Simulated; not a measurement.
# Simulated STM of Au(110)-(1x3)-S, shortbridge site, part 2 of 2

Wanted: filled- and empty-state images of Au(110)-(1x3)-S, shortbridge site.

Plane-wave DFT, LDA, built-in PAW (the session's first sound run).

So far, work function, upper face (eV): step 2 (relaxing the slab) 5.80.

### Step 3. Band densities for the images (continued)

Band density in the ca plane at fractional y = 0.500, with atoms of Au and S within 0.2 Å of it.

Ten even steps from '0' (0.00 Å⁻³) to '9' (0.50 Å⁻³), each cell a mean:
```
00000000000000000000002577410000000000000000
00000000000000000000001477310000000000000000
00000011100000111000000111100000000000000000
00000012210000132100000000000000000000000000
00000012210000122000000000000000000000000000
00000000000000000000000000000000000000000000
00000000000000000000000000000000000000000000
00000000000000000000000000000000000000000000
00000000000000000000000000000000000000000000
00000000000000000000000000000000000000000000
00000001100000011000000000000000000000000000
00000012200000122000000000000000000000000000
00000012100000122100000000000000000000000000
00000000000000000000000000000000000000000000
00000000000000000000000000000000000000000000
00000000000000000000000000000000000000000000
00000000000000000000000000000000000000000000
00000000000000000000000000000000000000000000
00000011100000111000000000000000000000000000
00000012210000122000000000000000000000000000
00000012210000122100000000000000000000000000
00000000000000000000001233100000000000000000
00000000000000000000002699410000000000000000
00000000000000000000001333310000000000000000
```
Columns run along c (16.0 Å, from fractional 0.29 to 0.94 of the cell), rows up along a (12.2 Å). Atoms in or near the plane, at fractional coordinates: Au at (0.40, 0.17), Au at (0.40, 0.50), Au at (0.40, 0.83), Au at (0.52, 0.16), Au at (0.52, 0.50), Au at (0.52, 0.84), S at (0.65, 0.00).

By hand: a state at energy E under a flat barrier decays with κ = 0.512 √(barrier in eV) Å⁻¹. For the window at +0.2 V the mean barrier is 5.83 − (+0.10) = 5.73 eV, so κ = 1.23 Å⁻¹ for states at the zone centre; the fit gives 1.42 Å⁻¹. It is larger, as for states with momentum along the surface, which decay faster.

Over the biases and setpoints the corrugation runs from 1.2 to 2.0 Å.

### Step 4. Another functional: hamiltonian.xc = "rpbe"

This step: plane-wave DFT, RPBE, built-in PAW; Tersoff-Hamann images, but for the change named below.

The geometry is kept and the functional is RPBE; other changes against the main runs: but for the change named below files.

Contents of input.yaml:

```yaml
crystal:
  lattice:
    - [12.24, 0.0, 0.0]
    - [0.0, 2.8849956672, 0.0]
    - [0.0, 0.0, 24.7598717329]
  atoms:
    - { symbol: Au, position: [0.0, 0.0, 0.3432974165] }
    - { symbol: Au, position: [0.33333333, 0.0, 0.3432974165] }
    - { symbol: Au, position: [0.66666667, 0.0, 0.3432974165] }
    - { symbol: Au, position: [0.16666667, 0.5, 0.40155692] }
    - { symbol: Au, position: [0.5, 0.5, 0.40155692] }
    - { symbol: Au, position: [0.83333333, 0.5, 0.40155692] }
    - { symbol: Au, position: [0.0, 0.0, 0.4601082357] }
    - { symbol: Au, position: [0.3340742688, 0.0, 0.4567188776] }
    - { symbol: Au, position: [0.6659257312, 0.0, 0.4567188776] }
    - { symbol: Au, position: [0.1642876509, 0.5, 0.5176655804] }
    - { symbol: Au, position: [0.5, 0.5, 0.5202722231] }
    - { symbol: Au, position: [0.8357123491, 0.5, 0.5176655804] }
    - { symbol: Au, position: [0.0, 0.0, 0.576540574] }
    - { symbol: Au, position: [0.3303695135, 0.0, 0.5674152632] }
    - { symbol: Au, position: [0.6696304865, 0.0, 0.5674152632] }
    - { symbol: S, position: [0.0, 0.5, 0.6509736818] }
kpoints:
  mp_grid: { grid: [6, 20, 1] }
hamiltonian:
  xc: rpbe
scf:
  occupations: { method: fermi_dirac, width: 0.05 }
  convergence: { dr2_threshold: 1.0e-09 }
  n_extra_bands: 31
efield:
  axis: 3
  dipole_correction: true
  ramp_position: 0.97
  ramp_width: 0.06
output:
  band_densities: [{ e_range: [-0.7, 0] }, { e_range: [0, 0.7] }]
  write_potential: true
  write_density: true
  volumetric_format: npy
```

Command:

```bash
$ dft run input.yaml --threads 4 --pin off --max-ram 12288MiB --backend cpu --events-out ev --progress --plain --runs-dir out
```

Wall time 6.8 min (4 threads of Arm Neoverse V1, shared host); peak memory 7.8 GiB; 27 min of CPU time.

This step gave:

| Quantity | Value |
| --- | --- |
| energy at zero smearing | -198353.4220 eV |
| work function, upper face | 5.415 eV |
| work function, lower face | 4.804 eV |
| dipole along the normal | -0.1192 e·Å |
| decay constant at -0.7 V | 1.376 Å⁻¹ |
| decay constant at +0.7 V | 1.298 Å⁻¹ |
| step between the vacuum levels | 0.6109 eV |

The work function comes to 5.41 eV, -0.41 eV from the first level.

### Step 5. Another functional: hamiltonian.xc = "pbe"

This step: plane-wave DFT, PBE, built-in PAW; Tersoff-Hamann images, but for the change named below.

The geometry is kept and the functional is PBE; other changes against the main runs: but for the change named below files.

Changes to input.yaml since step 4:

```diff
@@ -25,3 +25,3 @@
 hamiltonian:
-  xc: rpbe
+  xc: pbe
 scf:
```

Elapsed: 6.8 min, on 4 threads; peak memory 7.8 GiB; 27 min of CPU time.

This step gave:

| Item | Value |
| --- | --- |
| energy at zero smearing | -198137.0895 eV |
| work function, upper face | 5.536 eV |
| work function, lower face | 4.981 eV |
| dipole along the normal | -0.1081 e·Å |
| decay constant at -0.7 V | 1.389 Å⁻¹ |
| decay constant at +0.7 V | 1.317 Å⁻¹ |
| step between the vacuum levels | 0.5542 eV |

The work function comes to 5.54 eV, -0.29 eV from the first level.

### Step 6. The same run with other settings

This step: plane-wave DFT, LDA, built-in PAW; Tersoff-Hamann images.

A run with a changed input: it repeats the earlier run that gave the images with kpoints.mp_grid.grid from [6, 20, 1] to [2, 5, 1]; its output block differs too.

Changes to input.yaml since step 5:

```diff
@@ -23,5 +23,5 @@
 kpoints:
-  mp_grid: { grid: [6, 20, 1] }
+  mp_grid: { grid: [2, 5, 1] }
 hamiltonian:
-  xc: pbe
+  xc: lda
 scf:
```

Run time: 53 s. Hardware: 4 threads; peak memory 3.1 GiB.

```
                      quantity  this run  earlier run  difference
work function, upper face (eV)     5.841        5.829       0.012
work function, lower face (eV)     5.469        5.387       0.082
 dipole along the normal (e·Å)  -0.07255     -0.08616       0.014
decay constant at -0.7 V (Å⁻¹)     1.419        1.422     -0.0030
decay constant at +0.7 V (Å⁻¹)     1.320        1.353      -0.033
```

What moves beyond 0.01 in its unit (for the dipole 0.5 % and 5e-5 e·Å): dipole along the normal (+0.0136 e·Å), work function, lower face (+0.0816 eV), decay constant at +0.7 V (-0.0334 Å⁻¹) and work function, upper face (+0.0119 eV).

The change shows in the results, which are not taken further.

### Step 7. The same run with other settings: hamiltonian.xc = "pbesol"

This step: plane-wave DFT, LDA, built-in PAW; Tersoff-Hamann images, but for the change named below.

Another changed input: it repeats the earlier run that gave the images with hamiltonian.xc from lda to pbesol; its output block differs too.

Changes to input.yaml since step 6:

```diff
@@ -23,5 +23,5 @@
 kpoints:
-  mp_grid: { grid: [2, 5, 1] }
+  mp_grid: { grid: [6, 20, 1] }
 hamiltonian:
-  xc: lda
+  xc: pbesol
 scf:
```

Wall time 6.9 min (4 threads); peak memory 7.8 GiB.

This step gave:

| Property | Result |
| --- | --- |
| energy at zero smearing | -195985.4627 eV |
| work function, upper face | 5.601 eV |
| work function, lower face | 5.099 eV |
| dipole along the normal | -0.09795 e·Å |
| decay constant at -0.7 V | 1.395 Å⁻¹ |
| decay constant at +0.7 V | 1.325 Å⁻¹ |
| step between the vacuum levels | 0.5019 eV |

```
                      quantity  this run  earlier run  difference
work function, upper face (eV)     5.601        5.829       -0.23
work function, lower face (eV)     5.099        5.387       -0.29
 dipole along the normal (e·Å)  -0.09795     -0.08616      -0.012
decay constant at -0.7 V (Å⁻¹)     1.395        1.422      -0.026
decay constant at +0.7 V (Å⁻¹)     1.325        1.353      -0.028
```

What moves beyond 0.01 in its unit (for the dipole 0.5 % and 5e-5 e·Å): work function, lower face (-0.288 eV), dipole along the normal (-0.0118 e·Å), work function, upper face (-0.227 eV), decay constant at +0.7 V (-0.0278 Å⁻¹) and decay constant at -0.7 V (-0.0263 Å⁻¹).

### Step 8. Results

```
work function                                                       : 5.83 eV
filled states, sample bias -0.2 V, setpoint the mean density at 5 Å : corrugation 2.0 Å, highest over S
filled states, sample bias -0.7 V, setpoint the mean density at 5 Å : corrugation 1.8 Å, highest over S
filled states, sample bias -1.5 V, setpoint the mean density at 3 Å : corrugation 1.8 Å, highest over S
filled states, sample bias -1.5 V, setpoint the mean density at 5 Å : corrugation 1.5 Å, highest over S
empty states, sample bias +0.2 V, setpoint the mean density at 5 Å  : corrugation 2.0 Å, highest over S
empty states, sample bias +0.7 V, setpoint the mean density at 5 Å  : corrugation 2.0 Å, highest over S
empty states, sample bias +1.5 V, setpoint the mean density at 3 Å  : corrugation 1.6 Å, highest over S
empty states, sample bias +1.5 V, setpoint the mean density at 5 Å  : corrugation 1.2 Å, highest over S
```

In words: The bright spots lie over S in the filled states and over S in the empty states, with corrugations from 1.2 to 2.0 Å. Between 3 and 5 Å the density falls as exp(−2κz) with κ from 1.27 to 1.44 Å⁻¹, so the current drops by a factor of 13 to 18 per ångström. The Tersoff-Hamann model takes an s-wave tip and leaves out forces between tip and sample. The in-plane cell was held at the value typed in, not relaxed. Spin-orbit coupling is left out, which matters for the bands of elements this heavy.

[Logs are printed without paths, hosts, clocks, repeated set-up lines and the standing remarks that a program may print on its own settings, such as how far it seeks lower states.]

[Hosts, paths, dates, database ids (printed as entryN), source tags and the programs' standing remarks are cut or masked in the printed files.]
